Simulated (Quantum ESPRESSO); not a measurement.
# Mg2SO (invented, alpha-NaFeO2 type): band edges, effective masses and transport, part 4 of 6

Wanted: the gap, valleys, effective masses and constant-relaxation-time transport of Mg2SO (invented, alpha-NaFeO2 type).

Quantum ESPRESSO 7.5; DFT PBE, scalar-relativistic, plane waves, GBRV ultrasoft pseudopotentials.

So far, gap on the ground-state mesh (eV): step 2 (a first look on a coarse mesh) 3.13; step 3 (relaxation) 0.966. The relaxed cell has a = 3.365, c = 16.636 Å (conventional setting).

## 5. Band mesh and path

A mesh of 12×12×12 points at fixed density shows where the extrema lie and feeds the interpolation.

nscf.in reads:

```
&control
  verbosity = 'high'
   calculation = 'nscf'
   prefix = 'x'
   outdir = './tmp'
   pseudo_dir = './pseudo'
/
&system
  nbnd = 26
   ibrav = 0
   nat = 4
   ntyp = 3
   ecutwfc = 45.0
   ecutrho = 270.0
   occupations = 'fixed'
/
&electrons
  diago_full_acc = .true.
  diago_thr_init = 1.0d-9
   conv_thr = 1.0d-12
   mixing_beta = 0.7
   electron_maxstep = 100
/
ATOMIC_SPECIES
 O      15.9990  O.upf
 S      32.0600  S.upf
 Mg     24.3050  Mg.upf
CELL_PARAMETERS angstrom
     1.682589007    0.971443216    5.545207388
    -1.682589007    0.971443216    5.545207388
     0.000000000   -1.942886432    5.545207388
ATOMIC_POSITIONS crystal
 O      0.000000000   0.000000000   0.000000000
 S      0.500000000   0.500000000   0.500000000
 Mg     0.261461713   0.261461713   0.261461713
 Mg     0.738538287   0.738538287   0.738538287
K_POINTS automatic
 12 12 12 0 0 0
```

Launch:

```console
> OMP_NUM_THREADS=1 mpirun -n 4 pw.x -nk 4 -in nscf.in > nscf.out
```

The log of the run:

```text
[banner, memory and clock lines left out]
Program PWSCF v.7.5

     Atomic positions and unit cell read from directory:
     ./tmp/x.save/

     Message from routine setup:
     using ibrav=0 with symmetry is DISCOURAGED, use correct ibrav instead

     G-vector sticks info

     bravais-lattice index     =            0
     lattice parameter (alat)  =      11.1035  a.u.
     unit-cell volume          =     366.9958 (a.u.)^3
     number of atoms/cell      =            4
     number of atomic types    =            3
     number of electrons       =        32.00
     number of Kohn-Sham states=           26
     kinetic-energy cutoff     =      45.0000  Ry
     charge density cutoff     =     270.0000  Ry
     Exchange-correlation=  SLA  PW   PBX  PBC
                           (   1   4   3   4   0   0   0)

     celldm(1)=  11.103509  celldm(2)=   0.000000  celldm(3)=   0.000000
     celldm(4)=   0.000000  celldm(5)=   0.000000  celldm(6)=   0.000000

     crystal axes: (cart. coord. in units of alat)
               a(1) = (   0.286363   0.165332   0.943749 )
               a(2) = (  -0.286363   0.165332   0.943749 )
               a(3) = (   0.000000  -0.330663   0.943749 )

     reciprocal axes: (cart. coord. in units 2 pi/alat)
               b(1) = (  1.746037  1.008075  0.353201 )
               b(2) = ( -1.746037  1.008075  0.353201 )
               b(3) = (  0.000000 -2.016149  0.353201 )

     PseudoPot. # 1 for O  read from file:
     ./pseudo/O.upf
     Pseudo is Ultrasoft + core correction, Zval =  6.0
     Using radial grid of  737 points,  5 beta functions with:
                l(1) =   0
                l(2) =   0
                l(3) =   1
                l(4) =   1
                l(5) =   2
     Q(r) pseudized with  8 coefficients,  rinner =    0.900   0.900   0.900
                                                       0.900   0.900

     PseudoPot. # 2 for S  read from file:
     ./pseudo/S.upf
     Pseudo is Ultrasoft + core correction, Zval =  6.0
     Using radial grid of  907 points,  6 beta functions with:
                l(1) =   0
                l(2) =   0
                l(3) =   1
                l(4) =   1
                l(5) =   2
                l(6) =   2
     Q(r) pseudized with  8 coefficients,  rinner =    1.300   1.300   1.300
                                                       1.300   1.300

     PseudoPot. # 3 for Mg read from file:
     ./pseudo/Mg.upf
     Pseudo is Ultrasoft, Zval = 10.0
     Using radial grid of  821 points,  7 beta functions with:
                l(1) =   0
                l(2) =   0
                l(3) =   0
                l(4) =   1
                l(5) =   1
                l(6) =   2
                l(7) =   2
     Q(r) pseudized with  8 coefficients,  rinner =    1.200   1.200   1.200
                                                       1.200   1.200

     atomic species   valence    mass     pseudopotential
     O                 6.00    15.99900     O ( 1.00)
     S                 6.00    32.06000     S ( 1.00)
     Mg               10.00    24.30500     Mg( 1.00)

     12 Sym. Ops., with inversion, found

   Cartesian axes

     site n.     atom                  positions (alat units)
         1        O      tau(   1) = (   0.0000000   0.0000000   0.0000000  )
         2        S      tau(   2) = (   0.0000000   0.0000000   1.4156232  )
         3        Mg     tau(   3) = (  -0.0000000   0.0000000   0.7402625  )
         4        Mg     tau(   4) = (  -0.0000000  -0.0000000   2.0909838  )

   Crystallographic axes

     site n.     atom                  positions (cryst. coord.)
         1        O      tau(   1) = (  0.0000000  0.0000000  0.0000000  )
         2        S      tau(   2) = (  0.5000000  0.5000000  0.5000000  )
         3        Mg     tau(   3) = (  0.2614617  0.2614617  0.2614617  )
         4        Mg     tau(   4) = (  0.7385383  0.7385383  0.7385383  )

     number of k points=   189
                       cart. coord. in units 2pi/alat
        k(    1) = (   0.0000000   0.0000000   0.0000000), wk =   0.0011574
        k(    2) = (   0.0000000  -0.1680125   0.0294334), wk =   0.0069444
        k(    3) = (   0.0000000  -0.3360249   0.0588669), wk =   0.0069444
        k(    4) = (   0.0000000  -0.5040374   0.0883003), wk =   0.0069444
        k(    5) = (   0.0000000  -0.6720498   0.1177338), wk =   0.0069444
        k(    6) = (   0.0000000  -0.8400623   0.1471672), wk =   0.0069444
        [...]

                       cryst. coord.
        k(    1) = (   0.0000000   0.0000000   0.0000000), wk =   0.0011574
        k(    2) = (   0.0000000   0.0000000   0.0833333), wk =   0.0069444
        k(    3) = (   0.0000000   0.0000000   0.1666667), wk =   0.0069444
        k(    4) = (   0.0000000   0.0000000   0.2500000), wk =   0.0069444
        k(    5) = (   0.0000000   0.0000000   0.3333333), wk =   0.0069444
        k(    6) = (   0.0000000   0.0000000   0.4166667), wk =   0.0069444
        [...]

     Dense  grid:    27511 G-vectors     FFT dimensions: (  60,  60,  60)

     Smooth grid:    14985 G-vectors     FFT dimensions: (  48,  48,  48)

     Dynamical RAM for                 wfc:       0.74 MB

     Dynamical RAM for     wfc (w. buffer):       0.74 MB

     Dynamical RAM for           str. fact:       1.26 MB

     Dynamical RAM for           local pot:       0.00 MB

     Dynamical RAM for          nlocal pot:       1.97 MB

     Dynamical RAM for                qrad:       5.28 MB

     Dynamical RAM for          rho,v,vnew:       6.20 MB

     Dynamical RAM for           G-vectors:       1.69 MB

     Dynamical RAM for          h,s,v(r/c):       0.12 MB

     Dynamical RAM for          <psi|beta>:       0.03 MB

     Dynamical RAM for                 psi:       1.48 MB

     Dynamical RAM for                hpsi:       1.48 MB

     Dynamical RAM for                spsi:       1.48 MB

     Dynamical RAM for      wfcinit/wfcrot:       1.50 MB

     Dynamical RAM for           addusdens:      22.04 MB

     Check: negative core charge=   -0.000002

     The potential is recalculated from file :
     ./tmp/x.save/charge-density

     Starting wfcs are   18 randomized atomic wfcs +    8 random wfcs

     Band Structure Calculation
     Davidson diagonalization with overlap

     Computing kpt #:     1  of    48 on this pool

     Computing kpt #:     2  of    48 on this pool

     Computing kpt #:     3  of    48 on this pool

     Computing kpt #:     4  of    48 on this pool

     Computing kpt #:     5  of    48 on this pool

     Computing kpt #:     6  of    48 on this pool

     Computing kpt #:     7  of    48 on this pool

     Computing kpt #:     8  of    48 on this pool

     Computing kpt #:     9  of    48 on this pool

     Computing kpt #:    10  of    48 on this pool

     Computing kpt #:    11  of    48 on this pool

     Computing kpt #:    12  of    48 on this pool

     Computing kpt #:    13  of    48 on this pool

     Computing kpt #:    14  of    48 on this pool

     Computing kpt #:    15  of    48 on this pool

     Computing kpt #:    16  of    48 on this pool

[...]
Computing kpt #:    41  of    48 on this pool

     Computing kpt #:    42  of    48 on this pool

     Computing kpt #:    43  of    48 on this pool

     Computing kpt #:    44  of    48 on this pool

     Computing kpt #:    45  of    48 on this pool

     Computing kpt #:    46  of    48 on this pool

     Computing kpt #:    47  of    48 on this pool

     Computing kpt #:    48  of    48 on this pool

     ethr =  1.00E-09,  avg # of iterations = 30.6

     End of band structure calculation

          k = 0.0000 0.0000 0.0000 (  1889 PWs)   bands (ev):

   -67.2844 -67.2817 -34.0750 -34.0487 -34.0449 -34.0449 -34.0402 -34.0402
   -10.0250  -5.1260   2.0341   5.1382   5.1382   6.4270   8.0189   8.0189
     8.9850  13.8852  16.2979  16.2979  17.3480  17.3937  17.3937  18.0867
    20.3968  21.1876

          k = 0.0000-0.1680 0.0294 (  1867 PWs)   bands (ev):

   -67.2843 -67.2817 -34.0744 -34.0496 -34.0452 -34.0452 -34.0412 -34.0404
    -9.9980  -5.0599   2.1274   4.8824   5.1045   6.3821   7.4903   7.9108
     9.3464  14.3403  15.8816  16.5467  16.7295  17.3689  17.4383  18.1331
    20.4494  21.1742

          k = 0.0000-0.3360 0.0589 (  1865 PWs)   bands (ev):

   -67.2840 -67.2817 -34.0730 -34.0522 -34.0461 -34.0461 -34.0437 -34.0408
    -9.9232  -4.8684   2.3988   4.3093   5.0145   6.2519   6.3613   7.6392
    10.1477  14.5206  15.3223  16.3490  16.9909  17.1819  17.7783  18.2362
    19.3370  21.3135

          k = 0.0000-0.5040 0.0883 (  1872 PWs)   bands (ev):

   -67.2836 -67.2816 -34.0709 -34.0559 -34.0479 -34.0472 -34.0465 -34.0415
    -9.8191  -4.5755   2.8191   3.6949   4.8965   5.1117   6.0309   7.3116
    11.1084  13.7285  14.5454  16.4638  17.0383  17.4067  18.4204  18.8204
    18.8740  21.2434

     [... levels at further points cut ...]
          k = 0.0000 0.0000-0.5298 (  1882 PWs)   bands (ev):

   -67.2842 -67.2819 -34.0712 -34.0525 -34.0446 -34.0446 -34.0405 -34.0405
    -9.9991  -5.2628   3.4043   4.1955   5.1527   5.1527   7.9675   7.9675
    10.9585  14.0144  14.1583  16.5140  16.5140  18.6105  18.7814  18.7814
    18.8721  18.8721

     highest occupied, lowest unoccupied level (ev):     8.0189    8.9850

     XML data file, pseudopotentials, collected wavefunctions
```

Run time: 52 s. Hardware: 4 MPI ranks of Arm Neoverse V1, shared host; peak memory 0.08 GiB; 3.5 min of CPU time.

Numbers from this step:

* gap on the band mesh: 0.9662 eV

(Continued in part 5 of 6.)

[Launcher and loader lines and one remark on files are left out of these logs.]

[Logs are printed without paths, hosts, clocks, repeated set-up lines and the standing remarks that a program may print on its own settings, such as how far it seeks lower states.]

[Hosts, paths, dates, database ids (printed as entryN), source tags and the programs' standing remarks are cut or masked in the printed files.]
